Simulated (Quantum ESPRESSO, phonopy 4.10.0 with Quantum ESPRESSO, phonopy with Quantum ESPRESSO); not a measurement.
## WS2, 1 layer: zone-centre modes from displaced atoms

Is this structure of WS2, 1 layer stable at the zone centre?

Main program and level: Quantum ESPRESSO 7.5; DFT LDA, plane waves, GBRV ultrasoft pseudopotentials (first level).

### Step 1. The structure

The cell holds 3 atoms: 1 W and 2 S. Cell: a = 3.155 Å, b = 3.155 Å, c = 18.140 Å, α = 90.0°, β = 90.0°, γ = 120.0°. Vacuum lies along c.

### Step 2. Relaxing the cell, Quantum ESPRESSO LDA

A level has its own equilibrium cell, which is sought here; levels that aren't relaxed below take the first one's cell. Plane waves with GBRV ultrasoft potentials: the basis doesn't move with the atoms and converges with the cutoff.

Input file relax.py:

```python
import os
import numpy as np
from ase.io import read, write
from ase.calculators.espresso import Espresso, EspressoProfile
from ase.constraints import FixSymmetry
from ase.optimize import BFGS
from ase.filters import FrechetCellFilter

def calculator(label):
    return Espresso(profile=EspressoProfile(command='mpirun -n 8 pw.x -nk 8', pseudo_dir=os.path.abspath('pseudo')), directory=label,
                    pseudopotentials={'W': 'W.upf', 'S': 'S.upf'}, kpts=(9, 9, 1),
                    input_data=dict(ecutwfc=54.0, ecutrho=324.0, occupations='smearing', smearing='gaussian', degauss=0.002, conv_thr=1e-10,
                                    mixing_beta=0.7, electron_maxstep=200, tprnfor=True, tstress=True))

atoms = read('POSCAR')
atoms.set_constraint(FixSymmetry(atoms, symprec=1e-3))
atoms.calc = calculator('relax')
opt = BFGS(FrechetCellFilter(atoms, mask=[1, 1, 0, 0, 0, 1]), trajectory='relax.traj')
if not opt.run(fmax=0.002, steps=80):
    raise RuntimeError('relaxation not converged')
print('cell', atoms.cell.cellpar().round(4), 'volume per atom', round(atoms.get_volume() / len(atoms), 4))
```

Input file POSCAR:

```
W  S 
 1.0000000000000000
     1.5774999999999999   -2.7323101489399035    0.0000000000000000
     1.5774999999999999    2.7323101489399035    0.0000000000000000
     0.0000000000000000    0.0000000000000000   18.1400000000000006
 W   S  
   1   2
Direct
  0.3333333333333333  0.6666666666666666  0.5000000000000000
  0.6666666666666667  0.3333333333333334  0.5865490628445424
  0.6666666666666667  0.3333333333333334  0.4134509371554576
```

The run is started by

```console
$ python relax.py
```

Output:

```text
[clock times left out]
Step          Energy          fmax
BFGS:    0    -2824.681964        0.439823
BFGS:    1    -2824.689565        0.313262
BFGS:    2    -2824.695499        0.082172
BFGS:    3    -2824.695733        0.068447
BFGS:    4    -2824.696330        0.001334
cell [  3.1265   3.1265  18.14    90.      90.     120.    ] volume per atom 51.189
```

It took 74 s on 8 MPI ranks of AMD EPYC 7B13 (Zen 3), shared host.

Step by step:

| step | energy less that of the first step (eV) | largest force (eV/Å) | volume (Å³) |
| --- | --- | --- | --- |
| 1 | 0.0000 | 0.3638 | 156.37 |
| 2 | -0.0076 | 0.2117 | 155.72 |
| 3 | -0.0135 | 0.0822 | 154.34 |
| 4 | -0.0138 | 0.0684 | 154.25 |
| 5 | -0.0144 | 0.0013 | 153.57 |

| cell as run | before | after | change |
| --- | --- | --- | --- |
| a (Å) | 3.155 | 3.127 | -0.9 % |
| b (Å) | 3.155 | 3.127 | -0.9 % |

The relaxed structure:

```
CELL_PARAMETERS angstrom
1.56327 -2.70767 0.00000
1.56327 2.70767 0.00000
0.00000 0.00000 18.14000
ATOMIC_POSITIONS crystal
W 0.33333 0.66667 0.50000
S 0.66667 0.33333 0.58614
S 0.66667 0.33333 0.41386
```

Numbers from this step:

* area per atom: 2.822 Å²

The cutoff is raised for this step, since the stress converges more slowly than the forces and a low one would shrink the cell.

### Step 3. Displaced cells, Quantum ESPRESSO LDA (own cell)

At the zone centre all cells move alike, so single atoms of the unit cell are moved, by 0.02 Å along the few directions that symmetry leaves unlike. In this tall cell the chosen directions point almost along c, so the in-plane shifts are only some thousandths of an Å and the in-plane and shear modes carry more noise.

Input file forces.py:

```python
import os
import numpy as np
from ase.io import read, write
from ase.calculators.espresso import Espresso, EspressoProfile
from glob import glob

def calculator(label):
    return Espresso(profile=EspressoProfile(command='mpirun -n 8 pw.x -nk 8', pseudo_dir=os.path.abspath('pseudo')), directory=label,
                    pseudopotentials={'W': 'W.upf', 'S': 'S.upf'}, kpts=(9, 9, 1),
                    input_data=dict(ecutwfc=40.0, ecutrho=240.0, occupations='smearing', smearing='gaussian', degauss=0.002, conv_thr=1e-10,
                                    mixing_beta=0.7, electron_maxstep=200, tprnfor=True, tstress=False))

forces = []
for name in sorted(glob('POSCAR-*')):
    atoms = read(name, format='vasp')
    atoms.calc = calculator(name.replace('POSCAR', 'disp'))
    forces.append(atoms.get_forces())
    print(name, 'energy', round(atoms.get_potential_energy(), 6), 'eV  largest force', round(float(abs(forces[-1]).max()), 5), 'eV/A', flush=True)
np.save('forces.npy', np.array(forces))
```

Input file POSCAR:

```
W  S 
 1.0000000000000000
     1.5632736284832560   -2.7076693506655536    0.0000000000000000
     1.5632736284832565    2.7076693506655545    0.0000000000000000
     0.0000000000000000    0.0000000000000000   18.1400000000000006
 W   S  
   1   2
Direct
  0.3333333333333331  0.6666666666666665  0.5000000000000000
  0.6666666666666667  0.3333333333333334  0.5861374000000000
  0.6666666666666667  0.3333333333333334  0.4138626000000000
```

Input file displace.py:

```python
import phonopy
from phonopy.interface.calculator import read_crystal_structure, write_supercells_with_displacements

cell, info = read_crystal_structure('POSCAR', interface_mode='vasp')
ph = phonopy.Phonopy(cell, supercell_matrix=[1, 1, 1], primitive_matrix='P')
ph.generate_displacements(distance=0.02)
write_supercells_with_displacements('vasp', ph.supercell, ph.supercells_with_displacements)
ph.save('phonopy_disp.yaml')
print(len(ph.supercells_with_displacements), 'displaced supercells of', len(ph.supercell), 'atoms')
```

The run is started by

```console
$ python displace.py
$ python forces.py
```

Output:

```text
POSCAR-001 energy -2824.611096 eV  largest force 0.67633 eV/A
POSCAR-002 energy -2824.614243 eV  largest force 0.36422 eV/A
POSCAR-003 energy -2824.614009 eV  largest force 0.38641 eV/A
```

Run time: 41 s. Hardware: 8 MPI ranks.

The largest force components lie between 0.36 and 0.68 eV/Å. The forces are taken at 40 Ry, well under the cutoff of the relaxation, so they carry a larger basis error.

### Step 4. Force constants by phonopy, Quantum ESPRESSO LDA (own cell)

Forces over shifts give the constants, symmetry fills in the rest, and the drift of the forces is removed so that the acoustic modes vanish at Γ.

Input file phonons.py:

```python
import numpy as np
import phonopy

ph = phonopy.load('phonopy_disp.yaml', produce_fc=False, is_nac=False)
f = np.load('forces.npy')
ph.forces = f - f.mean(axis=1, keepdims=True)
ph.produce_force_constants()
ph.symmetrize_force_constants()
ph.run_qpoints([[0, 0, 0]])
print('THz', np.round(ph.qpoints.frequencies[0], 3))
ph.set_irreps([0, 0, 0], degeneracy_tolerance=0.05)
ph.show_irreps()
```

The run is started by

```console
$ python phonons.py
```

Output:

```text
THz [-0.     0.     0.     8.981  8.981 10.821 10.821 12.63  13.281]

-------------------------------
  Irreducible representations
-------------------------------
q-point: [0. 0. 0.]
Point group: -6m2
Point group at q-point: -6m2

Original rotation matrices:

     1         2         3         4         5         6
 --------  --------  --------  --------  --------  --------
  1  0  0  -1  1  0   0 -1  0   1  0  0  -1  1  0   0 -1  0
  0  1  0  -1  0  0   1 -1  0   0  1  0  -1  0  0   1 -1  0
  0  0  1   0  0 -1   0  0  1   0  0 -1   0  0  1   0  0 -1

     7         8         9        10        11        12
 --------  --------  --------  --------  --------  --------
  0 -1  0   1  0  0  -1  1  0   0 -1  0   1  0  0  -1  1  0
 -1  0  0   1 -1  0   0  1  0  -1  0  0   1 -1  0   0  1  0
  0  0 -1   0  0  1   0  0 -1   0  0  1   0  0 -1   0  0  1

Transformation matrix:

 1.000  0.000  0.000
 0.000  1.000  0.000
 0.000  0.000  1.000

Rotation matrices after transformation matrix:

     E        S3        C3        sgh       C3        S3
 --------  --------  --------  --------  --------  --------
  1  0  0  -1  1  0   0 -1  0   1  0  0  -1  1  0   0 -1  0
  0  1  0  -1  0  0   1 -1  0   0  1  0  -1  0  0   1 -1  0
  0  0  1   0  0 -1   0  0  1   0  0 -1   0  0  1   0  0 -1

    C'2       sgv       C'2       sgv       C'2       sgv
 --------  --------  --------  --------  --------  --------
  0 -1  0   1  0  0  -1  1  0   0 -1  0   1  0  0  -1  1  0
 -1  0  0   1 -1  0   0  1  0  -1  0  0   1 -1  0   0  1  0
  0  0 -1   0  0  1   0  0 -1   0  0  1   0  0 -1   0  0  1

Character table:

  1 (  -0.000): Not found. Try adjusting tolerance value in IRREPS.
    ( 3,   0.0) ( 2, 180.0) ( 0,   0.0) ( 1,   0.0) ( 0,   0.0) ( 2, 180.0)
    ( 1, 180.0) ( 1,   0.0) ( 1, 180.0) ( 1,   0.0) ( 1, 180.0) ( 1,   0.0)

  4 (   8.981): E''
    ( 2,   0.0) ( 1,   0.0) ( 1, 180.0) ( 2, 180.0) ( 1, 180.0) ( 1,   0.0)
    ( 0,   0.0) ( 0,   0.0) ( 0,   0.0) ( 0,   0.0) ( 0,   0.0) ( 0,   0.0)

  6 (  10.821): E'
    ( 2,   0.0) ( 1, 180.0) ( 1, 180.0) ( 2,   0.0) ( 1, 180.0) ( 1, 180.0)
    ( 0,   0.0) ( 0,   0.0) ( 0,   0.0) ( 0,   0.0) ( 0,   0.0) ( 0,   0.0)

  8 (  12.630): A1'
    ( 1,   0.0) ( 1,   0.0) ( 1,   0.0) ( 1,   0.0) ( 1,   0.0) ( 1,   0.0)
    ( 1,   0.0) ( 1,   0.0) ( 1,   0.0) ( 1,   0.0) ( 1,   0.0) ( 1,   0.0)

  9 (  13.281): A2''
    ( 1,   0.0) ( 1, 180.0) ( 1,   0.0) ( 1, 180.0) ( 1,   0.0) ( 1, 180.0)
    ( 1, 180.0) ( 1,   0.0) ( 1, 180.0) ( 1,   0.0) ( 1, 180.0) ( 1,   0.0)
```

Worked out from the results:

| Item | Value |
| --- | --- |
| highest optical zone-centre mode (no LO-TO term) | 443.0 cm⁻¹ |
| lowest optical zone-centre mode | 299.6 cm⁻¹ |

No LO-TO term; unit eigenvectors of the mass-weighted matrix. The modes at Γ (shares of kinetic energy by element, %):

| mode | frequency (cm⁻¹) | W % | S % |
| --- | --- | --- | --- |
| 1 | 0.0 | 74 | 26 |
| 2 | 0.0 | 74 | 26 |
| 3 | 0.0 | 74 | 26 |
| 4 | 299.6 | 0 | 100 |
| 5 | 299.6 | 0 | 100 |
| 6 | 360.9 | 26 | 74 |
| 7 | 360.9 | 26 | 74 |
| 8 | 421.3 | 0 | 100 |
| 9 | 443.0 | 26 | 74 |

Displacements in mode 4 (299.6 cm⁻¹), the largest set to 1:
```
W1   0.00  0.00  0.00
S2   1.00 -0.24  0.00
S3  -1.00  0.24  0.00
```

Displacements in mode 7 (360.9 cm⁻¹), the largest set to 1:
```
W1  -0.35  0.00  0.00
S2   1.00  0.00  0.00
S3   1.00  0.00  0.00
```

The lowest optical mode at Γ lies at 300 cm⁻¹.

### Step 5. Relaxing the cell, Quantum ESPRESSO PBEsol

A level has its own equilibrium cell, which is sought here; levels that aren't relaxed below take the first one's cell. Plane waves with GBRV ultrasoft potentials: the basis doesn't move with the atoms and converges with the cutoff.

The potential files change with the level, under the same file names as before.

This step: DFT PBEsol, plane waves, GBRV ultrasoft pseudopotentials (Quantum ESPRESSO 7.5).

relax.py is that of step 2.

POSCAR is that of step 3.

The run is started by

```console
$ python relax.py
```

Output:

```text
[clock times left out]
Step          Energy          fmax
BFGS:    0    -2819.974458        0.316918
BFGS:    1    -2819.978541        0.219256
BFGS:    2    -2819.981582        0.045095
BFGS:    3    -2819.981711        0.045769
BFGS:    4    -2819.982058        0.020017
BFGS:    5    -2819.982078        0.004544
BFGS:    6    -2819.982079        0.000286
cell [  3.1463   3.1463  18.14    90.      90.     120.    ] volume per atom 51.839
```

Elapsed: 1.8 min, on 8 MPI ranks; 14 min of CPU time.

The steps of the relaxation:

| step | energy less that of the first step (eV) | largest force (eV/Å) | volume (Å³) |
| --- | --- | --- | --- |
| 1 | 0.0000 | 0.2704 | 153.57 |
| 2 | -0.0041 | 0.1519 | 154.03 |
| 3 | -0.0071 | 0.0443 | 154.93 |
| 4 | -0.0073 | 0.0458 | 155.05 |
| 5 | -0.0076 | 0.0200 | 155.50 |
| 6 | -0.0076 | 0.0045 | 155.53 |
| 7 | -0.0076 | 0.0001 | 155.52 |

| cell as run | before | after | change |
| --- | --- | --- | --- |
| a (Å) | 3.127 | 3.146 | +0.6 % |
| b (Å) | 3.127 | 3.146 | +0.6 % |

The relaxed structure:

```
W S
1.0
     1.57317   -2.72481    0.00000
     1.57317    2.72481    0.00000
     0.00000    0.00000   18.14000
W S
1 2
Direct
  0.33333 0.66667 0.50000
  0.66667 0.33333 0.58645
  0.66667 0.33333 0.41355
```

Numbers from this step:

```yaml
area_per_atom: 2.858 Å²
```

The cutoff is raised for this step, since the stress converges more slowly than the forces and a low one would shrink the cell.

### Step 6. Forces on displaced atoms, Quantum ESPRESSO PBEsol (own cell)

In this tall cell the chosen directions point almost along c, so the in-plane shifts are only some thousandths of an Å and the in-plane and shear modes carry more noise.

forces.py is that of step 3.

Input file POSCAR:

```
W  S 
 1.0000000000000000
     1.5731669289871328   -2.7248050497928138    0.0000000000000000
     1.5731669289871328    2.7248050497928138    0.0000000000000000
     0.0000000000000000    0.0000000000000000   18.1400000000000006
 W   S  
   1   2
Direct
  0.3333333333333333  0.6666666666666666  0.5000000000000000
  0.6666666666666667  0.3333333333333334  0.5864475000000000
  0.6666666666666667  0.3333333333333334  0.4135525000000000
```

displace.py is that of step 3.

The run is started by

```console
$ python displace.py
$ python forces.py
```

Output:

```text
POSCAR-001 energy -2819.899094 eV  largest force 0.66179 eV/A
POSCAR-002 energy -2819.902177 eV  largest force 0.35611 eV/A
POSCAR-003 energy -2819.901972 eV  largest force 0.37736 eV/A
```

The job ended after 43 s (8 MPI ranks).

The largest force components lie between 0.36 and 0.66 eV/Å. The forces are taken at 40 Ry, well under the cutoff of the relaxation, so they carry a larger basis error.

### Step 7. Force constants by phonopy, Quantum ESPRESSO PBEsol (own cell)

phonons.py is that of step 4.

The run is started by

```console
$ python phonons.py
```

Output:

```text
THz [-0.    -0.     0.     8.859  8.859 10.667 10.667 12.48  13.138]

-------------------------------
  Irreducible representations
-------------------------------
q-point: [0. 0. 0.]
Point group: -6m2
Point group at q-point: -6m2

Original rotation matrices:

     1         2         3         4         5         6
 --------  --------  --------  --------  --------  --------
  1  0  0  -1  1  0   0 -1  0   1  0  0  -1  1  0   0 -1  0
  0  1  0  -1  0  0   1 -1  0   0  1  0  -1  0  0   1 -1  0
  0  0  1   0  0 -1   0  0  1   0  0 -1   0  0  1   0  0 -1

     7         8         9        10        11        12
 --------  --------  --------  --------  --------  --------
  0 -1  0   1  0  0  -1  1  0   0 -1  0   1  0  0  -1  1  0
 -1  0  0   1 -1  0   0  1  0  -1  0  0   1 -1  0   0  1  0
  0  0 -1   0  0  1   0  0 -1   0  0  1   0  0 -1   0  0  1

Transformation matrix:

 1.000  0.000  0.000
 0.000  1.000  0.000
 0.000  0.000  1.000

Rotation matrices after transformation matrix:

     E        S3        C3        sgh       C3        S3
 --------  --------  --------  --------  --------  --------
  1  0  0  -1  1  0   0 -1  0   1  0  0  -1  1  0   0 -1  0
  0  1  0  -1  0  0   1 -1  0   0  1  0  -1  0  0   1 -1  0
  0  0  1   0  0 -1   0  0  1   0  0 -1   0  0  1   0  0 -1

    C'2       sgv       C'2       sgv       C'2       sgv
 --------  --------  --------  --------  --------  --------
  0 -1  0   1  0  0  -1  1  0   0 -1  0   1  0  0  -1  1  0
 -1  0  0   1 -1  0   0  1  0  -1  0  0   1 -1  0   0  1  0
  0  0 -1   0  0  1   0  0 -1   0  0  1   0  0 -1   0  0  1

Character table:

  1 (   0.000): Not found. Try adjusting tolerance value in IRREPS.
    ( 3,   0.0) ( 2, 180.0) ( 0,   0.0) ( 1,   0.0) ( 0,   0.0) ( 2, 180.0)
    ( 1, 180.0) ( 1,   0.0) ( 1, 180.0) ( 1,   0.0) ( 1, 180.0) ( 1,   0.0)

  4 (   8.859): E''
    ( 2,   0.0) ( 1,   0.0) ( 1, 180.0) ( 2, 180.0) ( 1, 180.0) ( 1,   0.0)
    ( 0,   0.0) ( 0,   0.0) ( 0,   0.0) ( 0,   0.0) ( 0,   0.0) ( 0,   0.0)

  6 (  10.667): E'
    ( 2,   0.0) ( 1, 180.0) ( 1, 180.0) ( 2,   0.0) ( 1, 180.0) ( 1, 180.0)
    ( 0,   0.0) ( 0,   0.0) ( 0,   0.0) ( 0,   0.0) ( 0,   0.0) ( 0,   0.0)

  8 (  12.480): A1'
    ( 1,   0.0) ( 1,   0.0) ( 1,   0.0) ( 1,   0.0) ( 1,   0.0) ( 1,   0.0)
    ( 1,   0.0) ( 1,   0.0) ( 1,   0.0) ( 1,   0.0) ( 1,   0.0) ( 1,   0.0)

  9 (  13.138): A2''
    ( 1,   0.0) ( 1, 180.0) ( 1,   0.0) ( 1, 180.0) ( 1,   0.0) ( 1, 180.0)
    ( 1, 180.0) ( 1,   0.0) ( 1, 180.0) ( 1,   0.0) ( 1, 180.0) ( 1,   0.0)
```

Worked out from the results:

- highest optical zone-centre mode (no LO-TO term): 438.2 cm⁻¹
- lowest optical zone-centre mode: 295.5 cm⁻¹

No LO-TO term; unit eigenvectors of the mass-weighted matrix. Modes at Γ, with each element's share of the kinetic energy:

| mode | frequency (cm⁻¹) | W % | S % |
| --- | --- | --- | --- |
| 1 | 0.0 | 74 | 26 |
| 2 | 0.0 | 74 | 26 |
| 3 | 0.0 | 74 | 26 |
| 4 | 295.5 | 0 | 100 |
| 5 | 295.5 | 0 | 100 |
| 6 | 355.8 | 26 | 74 |
| 7 | 355.8 | 26 | 74 |
| 8 | 416.3 | 0 | 100 |
| 9 | 438.2 | 26 | 74 |

The highest optical mode goes from 443 cm⁻¹ in the first level to 438 cm⁻¹, in a cell 1.3 % larger, which alone would push it that way.

### Step 8. Side by side: Quantum ESPRESSO LDA GBRV ultrasoft 40 (own cell) and Quantum ESPRESSO PBEsol GBRV ultrasoft 40 (own cell)

Modes are matched by rank at each shared wavevector, so modes of unlike symmetry can be paired where their order differs.

Numbers from this step:

- root-mean-square difference: 4.71 cm⁻¹
- largest difference: 5.12 cm⁻¹

Mode numbers are those of the first run; the acoustic modes at Γ are left out. Frequencies side by side, by row:

| q (reciprocal lattice) | mode | Quantum ESPRESSO LDA GBRV ultrasoft 40 (own cell) (cm⁻¹) | Quantum ESPRESSO PBEsol GBRV ultrasoft 40 (own cell) (cm⁻¹) |
| --- | --- | --- | --- |
| 0 0 0 | 4 | 299.6 | 295.5 |
| 0 0 0 | 5 | 299.6 | 295.5 |
| 0 0 0 | 6 | 360.9 | 355.8 |
| 0 0 0 | 7 | 360.9 | 355.8 |
| 0 0 0 | 8 | 421.3 | 416.3 |
| 0 0 0 | 9 | 443 | 438.2 |

The largest difference on the solved modes is 5.1 cm⁻¹, 1.2 % of the first level's highest frequency, between 361 and 356 cm⁻¹ as paired by rank.

### Step 9. All levels side by side

Results and cost are set side by side.

Optical modes at the zone centre, no LO-TO term; the CPU times of displaced-cell rows hold their relaxation where they had one. Levels:

| level | volume (Å³/atom) | highest (cm⁻¹) | median (cm⁻¹) | lowest optical (cm⁻¹) | imaginary modes | CPU time (s) |
| --- | --- | --- | --- | --- | --- | --- |
| Quantum ESPRESSO LDA GBRV ultrasoft 40 (own cell) | 51.19 | 443 | 360.9 | 299.6 | 0 | 892.6 |
| Quantum ESPRESSO PBEsol GBRV ultrasoft 40 (own cell) | 51.84 | 438.2 | 355.8 | 295.5 | 0 | 1163 |

The highest mode spans 438.2 to 443.0 cm⁻¹ over the rows.

### Step 10. Outcome

- space group after relaxation: P-6m2
- highest and lowest optical mode, Quantum ESPRESSO LDA GBRV ultrasoft 40 (own cell): 443 and 300 cm⁻¹
- highest and lowest optical mode, Quantum ESPRESSO PBEsol GBRV ultrasoft 40 (own cell): 438 and 296 cm⁻¹
- highest optical zone-centre mode (no LO-TO term) (first level): 443.0 cm⁻¹

In words: With Quantum ESPRESSO LDA the optical modes of WS2 at the zone centre run from 300 to 443 cm⁻¹, so it is stable at Γ. Each in its own relaxed cell, Quantum ESPRESSO PBEsol GBRV ultrasoft 40 misses Quantum ESPRESSO LDA GBRV ultrasoft 40 by 1.1 % of its highest frequency (root mean square). Where modes are paired by rank, a crossing of modes can hide larger changes than these shares show. No row of the table has an imaginary mode at the zone centre; other wavevectors were not solved. These are harmonic frequencies at zero temperature: anharmonic shifts and linewidths and thermal expansion are left out. Spin-orbit coupling is left out, which can matter for the heavy elements here. The sheet is repeated along c with vacuum between and no cut of the Coulomb interaction. The cell holds a single layer. Volumes include the vacuum, so their changes are changes of area.

[Host names and launcher messages were left out of these logs when they were recorded.]

[Logs are printed without paths, hosts, clocks, repeated set-up lines and the standing remarks that a program may print on its own settings, such as how far it seeks lower states.]

[Hosts, paths, dates, database ids (printed as entryN), source tags and the programs' standing remarks are cut or masked in the printed files.]
